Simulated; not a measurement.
# 1T-MgBr2 monolayer in a perpendicular field

Wanted: the out-of-plane response of the 1T-MgBr2 monolayer. A positive field points along +c.

Calculated with an electronic-structure code; plane-wave DFT, PBEsol-D3(BJ), built-in PAW, in the first sound run; inputs show where later runs differ.

This is a report of a sequence of runs, with most program output left out.

### 1. Starting point

The cell holds 3 atoms: 2 Br and 1 Mg. Its edges and angles: a = 3.880 Å, b = 3.880 Å, c = 20.476 Å, α = 90.0°, β = 90.0°, γ = 120.0°. Vacuum lies along c.

### 2. Relaxing the slab

The starting cell is a guess, so the in-plane lattice and the atoms are relaxed first, with the slab cut off from its images along the normal. The program lengthens the vector along the normal by itself, so c and the volume that it reports differ from the typed ones.

input.yaml

```yaml
crystal:
  lattice:
    - [3.88, 0.0, 0.0]
    - [-1.94, 3.3601785667, 0.0]
    - [0.0, 0.0, 20.476212363]
  atoms:
    - { symbol: Br, position: [0.6666666667, 0.3333333333, 0.4395344139] }
    - { symbol: Mg, position: [0.0, 0.0, 0.5] }
    - { symbol: Br, position: [0.3333333333, 0.6666666667, 0.5604655861] }
  periodic: [true, true, false]
kpoints:
  mp_grid: { grid: [12, 12, 1] }
hamiltonian:
  xc: pbesol
  dispersion: d3bj
scf:
  occupations: { method: fermi_dirac, width: 0.05 }
  convergence: { dr2_threshold: 1.0e-09 }
relax:
  f_tol: 0.004
  max_steps: 90
  cell: {}
output:
  write_potential: true
  write_density: true
  volumetric_format: npy
```

On the command line:

```bash
> dft run input.yaml --threads 4 --pin off --max-ram 6144MiB --backend cpu --events-out ev --progress --plain --runs-dir out
```

The job ended after 58 s (4 threads of Arm Neoverse N1, shared host; peak memory 0.62 GiB).

The steps of the relaxation:

```
step  energy less that of the first step (eV)  largest force component (eV/Å)  volume (Å³)
   1                                   0.0000                          1.6139       374.86
   2                                  -0.3520                          0.2555       374.19
   3                                  -0.3801                          0.0089       365.49
   4                                  -0.3873                          0.0576       357.37
   5                                  -0.3885                          0.0168       354.72
   6                                  -0.3885                          0.0003       354.53
  7*                                  -0.3881                          0.0004       354.53
```

Relaxation steps marked * repeat the geometry before them on a plane-wave basis chosen anew for their cell, so energy and pressure can jump there.

Forces are held to the 12 operations that the run works with; a distortion that breaks them can't arise in this run.

```
cell as run  before  after  change
      a (Å)   3.880  3.773  -2.7 %
      b (Å)   3.880  3.773  -2.7 %
```

The atoms that moved most (Å, along periodic axes as changes of fractional coordinates times the final cell, across vacuum about the mean position):

```
atom     dx     dy      dz  length
 Br3  0.000  0.000   0.276   0.276
 Br1  0.000  0.000  -0.276   0.276
```

Final coordinates:

```xyz
3
Lattice="3.7733 0.0000 0.0000 -1.8867 3.2678 0.0000 0.0000 0.0000 28.7524" Properties=species:S:1:pos:R:3
Br    1.8867    1.0893    8.7238
Mg    0.0000    0.0000   10.2381
Br    0.0000    2.1785   11.7524
```

Numbers from this step:

```
gap on the k-mesh : 4.866 eV
```

The lattice constant a goes from 3.880 to 3.773 Å.

### 3. Atoms held, field 0

A sawtooth potential applies the field, turning back in the middle of the vacuum. With the dipole correction the typed value is the field outside the slab. The induced dipole is small, so the SCF threshold is tight.

The cell differs from the one that the last finished run ended in (c 28.752 → 21.029 Å).

input.yaml

```yaml
crystal:
  lattice:
    - [3.7733301901, 0.0, 0.0]
    - [-1.8866650951, 3.2677998015, 0.0]
    - [0.0, 0.0, 21.0285308306]
  atoms:
    - { symbol: Br, position: [0.6666666667, 0.3333333333, 0.4279899567] }
    - { symbol: Mg, position: [0.0, 0.0, 0.5] }
    - { symbol: Br, position: [0.3333333333, 0.6666666667, 0.5720100433] }
kpoints:
  mp_grid: { grid: [12, 12, 1] }
  band_path:
    path: [[0, 0, 0], [0.5, 0, 0], [0.33333333, 0.33333333, 0], [0, 0, 0]]
    npoints: 16
hamiltonian:
  xc: pbesol
  dispersion: d3bj
scf:
  occupations: { method: fermi_dirac, width: 0.02585 }
  convergence: { dr2_threshold: 1.0e-10 }
efield:
  axis: 3
  dipole_correction: true
  ramp_position: 0.97
  ramp_width: 0.06
  amplitude: 0
output:
  dos: { projected: true, e_range: [-6, 5] }
  bader: true
  write_potential: true
  write_density: true
  volumetric_format: npy
  elf: true
```

Run time: 27 s. Hardware: 4 threads; peak memory 0.48 GiB; 58 s of CPU time.

Numbers from this step:

* dipole along the normal: 4.90e-8 e·Å
* gap along the path: 4.866 eV
* smallest direct gap along the path: 4.866 eV
* ionisation energy, upper face: 7.274 eV
* electron affinity, upper face: 2.407 eV
* gap, the smaller of path and mesh: 4.866 eV

Running mean over a fixed 2.8 Å (it still follows the layers) of the planar mean; the ramp of the sawtooth is left out. Table of electron's electrostatic potential energy less the Fermi level by z:

z (Å), electron's electrostatic potential energy less the Fermi level (eV) and a bar from the least value:
```
      3.0       4.82 ##############################
      3.5       4.82 ##############################
      4.0       4.82 ##############################
      4.5       4.82 ##############################
      5.0       4.82 ##############################
      5.5       4.82 ##############################
      6.0       4.79 ##############################
      6.5       4.68 ##############################
      7.0       4.09 ############################
      7.5       2.06 #######################
      8.0      -0.51 ################
      8.5      -2.28 ###########
      9.0      -4.07 ######
      9.5      -6.03 #
     10.0      -6.41 
     10.5      -6.18 #
     11.0      -6.39 
     11.5      -6.09 #
     12.0      -4.19 ######
     12.5      -2.36 ###########
     13.0      -0.65 ###############
     13.5       1.91 ######################
     14.0       4.01 ############################
     14.5       4.66 ##############################
     15.0       4.79 ##############################
     15.5       4.82 ##############################
     16.0       4.82 ##############################
     16.5       4.82 ##############################
     17.0       4.82 ##############################
     17.5       4.82 ##############################
     18.0       4.82 ##############################
```

The density of states has structure finer than the step of the table below, so its rows give means over 0.5 eV, whole bins alone (the curve runs from -6 to 4.34 eV). Peaks (eV: height): -5.61: 5.95, -5.37: 13.6, -5.09: 5.73, -3.85: 5.58, -3.33: 7.68, -2.94: 13.8, 3.90: 5.93.

Density of states against energy, zero at the Fermi level of the run, which the smearing sets inside the gap; means over each step:

| energy (eV) | density of states (states/eV a cell) |
| --- | --- |
| -5.5 | 4.04 |
| -5.0 | 2.16 |
| -4.5 | 1.41 |
| -4.0 | 3.62 |
| -3.5 | 3.80 |
| -3.0 | 7.25 |
| -2.5 | 1.09 |
| -2.0 | 0 |
| -1.5 | 0 |
| -1.0 | 0 |
| -0.5 | 0 |
| 0.0 | 0 |
| 0.5 | 0 |
| 1.0 | 0 |
| 1.5 | 0 |
| 2.0 | 0 |
| 2.5 | 0.0992 |
| 3.0 | 0.613 |
| 3.5 | 1.80 |
| 4.0 | 1.99 |

Projected DOS per atom over height of the atomic layer and energy from the Fermi level. Layers: Br Mg Br from below.

Ten even steps from '0' (0.00 states/eV) to '9' (3.52 states/eV), each cell a mean:
```
010
030
010
000
000
000
000
000
000
000
000
000
000
000
101
909
505
505
202
202
404
212
```
Columns: height of the atomic layer (Å) from 9 to 12.0; rows upwards: energy from the Fermi level (eV) from -5.96 to 4.3.

The electronic bands at the labelled points (eV, zero at the Fermi level of the run, which the smearing sets inside the gap):

```
  point  band 9  band 10  band 11  band 12  band 13  band 14  band 15  band 16
      Γ   -2.78    -2.78    -2.45    -2.45     2.41     3.52     4.60     4.65
halfway   -3.75    -3.24    -2.95    -2.68     3.71     4.25     5.01     5.48
      M   -3.80    -3.60    -3.17    -2.93     2.98     4.22     4.65     6.06
halfway   -4.28    -3.91    -3.27    -3.10     3.61     5.01     5.27     6.26
      K   -4.98    -4.36    -3.22    -3.22     3.94     5.53     5.53     7.18
halfway   -4.10    -3.27    -3.14    -2.86     4.11     4.89     4.92     5.86
      Γ   -2.78    -2.78    -2.45    -2.45     2.41     3.52     4.60     4.65
```

Electrostatic potential energy in the ca plane at fractional y = 0.000, with atoms of Mg within 0.2 Å of it. With pseudopotentials it is smooth inside the atoms' cores, unlike the true potential.

Values in eV, 6 rows by 16 columns, each cell a mean:
```
  3   3   3   3   3   3   2  -1 -14 -14  -1   2   3   3   3   3
  3   3   3   3   3   3   2  -1  -5  -5  -1   2   3   3   3   3
  3   3   3   3   3   3   1  -3  -1  -1  -3   1   3   3   3   3
  3   3   3   3   3   3   1  -2  -1  -1  -2   1   3   3   3   3
  3   3   3   3   3   3   2   0  -9  -8   0   2   3   3   3   3
  3   3   3   3   3   3   2  -1 -15 -15  -1   2   3   3   3   3
```
Columns run along c (16.0 Å, from fractional 0.08 to 0.84 of the cell; values clipped at the 3rd and 97th percentile), rows up along a (3.8 Å). Atoms in or near the plane, at fractional coordinates: Mg at (0.50, 0.00).

Valence density in the ca plane at fractional y = 0.000, with atoms of Mg within 0.2 Å of it. It is the smooth field of the valence electrons, not physical close to the nuclei.

Ten steps, logarithmic in the rise over the least value, from '0' (0 e/Å³) to '9' (25 e/Å³), each cell a mean:
```
00000000000000000000001687300000000000000000
00000000000000000000000243100000000000000000
00000000000000000000111000011100000000000000
00000000000000000001111000111110000000000000
00000000000000000011211000112110000000000000
00000000000000000011111000111110000000000000
00000000000000000001111000111100000000000000
00000000000000000000000111000000000000000000
00000000000000000000001475200000000000000000
00000000000000000000002798400000000000000000
```
Columns run along c (16.0 Å, from fractional 0.08 to 0.84 of the cell), rows up along a (3.8 Å). Atoms in or near the plane, at fractional coordinates: Mg at (0.50, 0.00).

ELF in the ca plane at fractional y = 0.000, with atoms of Mg within 0.2 Å of it. It is the smooth field of the valence electrons, not physical close to the nuclei.

Ten even steps from '0' (0.00) to '9' (0.80), each cell a mean:
```
00000000000000000000001444201000000000000000
00000000000000000012331132023211000000000000
00000000000000001356775101367754200000000000
00000000000000013589997412689987420000000000
00000000000000024789998412799998521000000000
00000000000000014689998412699997520000000000
00000000000000002468886311588875310000000000
00000000000000000134552010145532100000000000
00000000000000000001110344111100000000000000
00000000000000000000001434300000000000000000
```
Columns run along c (16.0 Å, from fractional 0.08 to 0.84 of the cell), rows up along a (3.8 Å). Atoms in or near the plane, at fractional coordinates: Mg at (0.50, 0.00).

The gap is 4.87 eV, with the valence edge 7.27 eV and the conduction edge 2.41 eV under the upper vacuum level.

### 4. Atoms held, field 0.1 V/Å

Changes to input.yaml since step 3:

```diff
@@ -25,6 +25,4 @@
   ramp_width: 0.06
-  amplitude: 0
+  amplitude: 0.1
 output:
-  dos: { projected: true, e_range: [-6, 5] }
-  bader: true
   write_potential: true
@@ -32,2 +30 @@
   volumetric_format: npy
-  elf: true
```

Wall time 19 s (4 threads); peak memory 0.45 GiB; 30 s of CPU time.

The dipole is 0.0302 e·Å, and the gap 4.860 eV.

### 5. Atoms held, field -0.1 V/Å

Changes to input.yaml since step 4:

```diff
@@ -25,3 +25,3 @@
   ramp_width: 0.06
-  amplitude: 0.1
+  amplitude: -0.1
 output:
```

Run time: 26 s. Hardware: 4 threads; peak memory 0.46 GiB.

The dipole is -0.0302 e·Å, and the gap 4.860 eV.

### 6. Atoms held, field 0.2 V/Å

Changes to input.yaml since step 5:

```diff
@@ -25,3 +25,3 @@
   ramp_width: 0.06
-  amplitude: -0.1
+  amplitude: 0.2
 output:
```

It took 31 s on 4 threads; peak memory 0.45 GiB.

The dipole is 0.0603 e·Å, and the gap 4.841 eV.

### 7. Atoms held, field -0.2 V/Å

Changes to input.yaml since step 6:

```diff
@@ -25,3 +25,3 @@
   ramp_width: 0.06
-  amplitude: 0.2
+  amplitude: -0.2
 output:
```

Wall time 28 s (4 threads); peak memory 0.46 GiB; 30 s of CPU time.

The dipole is -0.0603 e·Å, and the gap 4.841 eV.

### 8. Single point, field 0.35 V/Å

Changes to input.yaml since step 7:

```diff
@@ -25,4 +25,6 @@
   ramp_width: 0.06
-  amplitude: -0.2
+  amplitude: 0.35
 output:
+  dos: { projected: true, e_range: [-6, 5] }
+  bader: true
   write_potential: true
@@ -30 +32,2 @@
   volumetric_format: npy
+  elf: true
```

Run time: 35 s. Hardware: 4 threads; peak memory 0.46 GiB.

The dipole is 0.106 e·Å, and the gap 4.787 eV.

### 9. Response, atoms held

This step: plane-wave DFT, PBEsol-D3(BJ), built-in PAW; response to a field along the normal, atoms held.

The dipoles give the slope, and the difference of two potentials shows where the field is screened.

This step gave:

```yaml
equivalent_conductor_thickness_p_eps_0ae: 4.425 Å
distance_between_the_outer_atoms: 3.029 Å
```

The dipole of the cell by applied field:

```
applied field (V/Å)  dipole of the cell (e·Å)
             -0.200                   -0.0603
             -0.100                   -0.0302
              0.000                         0
              0.100                    0.0302
              0.200                    0.0603
              0.350                     0.106
```

Local field over the applied field, running mean. From the potentials at -0.1 and 0.1 V/Å; running mean over 2.5 Å. Local field over applied field against z:

z (Å), local field over applied field and a bar from the least value:
```
     4.09      1.000 ##############################
     4.53      0.999 ##############################
     4.97      0.998 ##############################
     5.40      0.995 ##############################
     5.84      0.984 #############################
     6.28      0.958 ############################
     6.72      0.899 ##########################
     7.16      0.793 ######################
     7.59      0.653 #################
     8.03      0.503 ###########
     8.47      0.361 #####
     8.91      0.261 ##
     9.35      0.222 
     9.78      0.224 
    10.22      0.228 
    10.81      0.228 
    11.24      0.224 
    11.68      0.222 
    12.12      0.261 ##
    12.56      0.361 #####
    13.00      0.503 ###########
    13.43      0.653 #################
    13.87      0.793 ######################
    14.31      0.899 ##########################
    14.75      0.958 ############################
    15.19      0.984 #############################
    15.63      0.995 ##############################
    16.06      0.998 ##############################
    16.50      0.999 ##############################
    16.94      1.000 ##############################
```

Electrons, planar mean, per unit field. Induced electron density against z:

| z (Å) | induced electron density (e/Å³ per V/Å) |
| --- | --- |
| 4.09 | 6.7e-7 |
| 4.38 | 1.5e-6 |
| 4.82 | 4.7e-6 |
| 5.11 | 1.0e-5 |
| 5.55 | 3.1e-5 |
| 5.84 | 6.3e-5 |
| 6.13 | 1.3e-4 |
| 6.57 | 3.5e-4 |
| 6.86 | 6.7e-4 |
| 7.16 | 0.00123 |
| 7.59 | 0.00261 |
| 7.89 | 0.00352 |
| 8.32 | 0.003 |
| 8.62 | 0.00156 |
| 8.91 | 7.6e-4 |
| 9.35 | -4.5e-5 |
| 9.64 | -0.00138 |
| 9.93 | -0.00230 |
| 10.37 | -7.4e-4 |
| 10.66 | 7.3e-4 |
| 11.10 | 0.00230 |
| 11.39 | 0.00138 |
| 11.68 | 4.5e-5 |
| 12.12 | -7.6e-4 |
| 12.41 | -0.00156 |
| 12.70 | -0.003 |
| 13.14 | -0.00352 |
| 13.43 | -0.00261 |
| 13.87 | -0.00123 |
| 14.17 | -6.7e-4 |
| 14.46 | -3.5e-4 |
| 14.90 | -1.3e-4 |
| 15.19 | -6.3e-5 |
| 15.48 | -3.1e-5 |
| 15.92 | -1.0e-5 |
| 16.21 | -4.7e-6 |
| 16.65 | -1.5e-6 |
| 16.94 | -6.7e-7 |

The smaller of the gaps on the path and on the k-mesh, counted as 0 under 0.03 eV; in a wide-gap layer a fall can come from a state in the tilted vacuum. The gap by applied field:

```csv
applied field (V/Å),gap (eV)
-0.200,4.84
-0.100,4.86
0.000,4.87
0.100,4.86
0.200,4.84
0.350,4.79
```

By hand: between -0.1 and 0.1 V/Å the dipole changes by 0.06030 e·Å, a slope of 0.3015 e·Å²/V. A perfect conductor of thickness t has p = ε₀AEt, so t = 180.95 × 0.3015 / 12.330 = 4.42 Å (e/ε₀ = 180.95 V·Å, A in Å²).

The induced dipole is that of a conductor 4.42 Å thick.

### 10. Relaxing in the field, field 0.1 V/Å

This step: plane-wave DFT, PBEsol-D3(BJ), built-in PAW.

Now the atoms may follow the field. A weak field makes forces of meV/Å to tens of meV/Å, so the force tolerance is set well below the usual one.

input.yaml, the sections that differ from step 8:

```yaml
kpoints:
  mp_grid: { grid: [12, 12, 1] }
efield:
  axis: 3
  dipole_correction: true
  ramp_position: 0.97
  ramp_width: 0.06
  amplitude: 0.1
relax:
  f_tol: 0.001
  max_steps: 60
output:
  write_potential: true
  write_density: true
  volumetric_format: npy
# crystal, hamiltonian, scf: as in step 8
```

It took 20 s on 4 threads; peak memory 0.45 GiB.

No atom moved by 0.005 Å in the relaxation.

This step gave:

```yaml
gap_on_the_k_mesh: 4.864 eV
dipole_along_the_normal: 0.03252 e·Å
```

The relaxation took 3 steps and lowered the energy by 1.2e-4 eV; the largest force on the free atoms ends at 1.2e-4 eV/Å.

The dipole is 0.0325 e·Å, and the gap on the mesh 4.864 eV.

### 11. Field on, atoms free, field -0.1 V/Å

The opposite sign, again from the field-free geometry; the difference of the two cancels what relaxes without a field.

Changes to input.yaml since step 10:

```diff
@@ -22,3 +22,3 @@
   ramp_width: 0.06
-  amplitude: 0.1
+  amplitude: -0.1
 relax:
```

Run time: 18 s. Hardware: 4 threads; peak memory 0.44 GiB.

No atom moved by 0.005 Å in the relaxation.

This step gave:

```
dipole along the normal : -0.03252 e·Å
```

The relaxation took 3 steps and lowered the energy by 1.2e-4 eV; the largest force on the free atoms ends at 1.2e-4 eV/Å.

The dipole is -0.0325 e·Å, and the gap on the mesh 4.864 eV.

(Part 1 of 2 ends here.)

[Logs are printed without paths, hosts, clocks, repeated set-up lines and the standing remarks that a program may print on its own settings, such as how far it seeks lower states.]

[Hosts, paths, dates, database ids (printed as entryN), source tags and the programs' standing remarks are cut or masked in the printed files.]

[Maps of the electrostatic potential energy from the program leave out the sawtooth potential of an applied field or a dipole correction, so their vacuum need not be flat; planar profiles and work functions include it.]
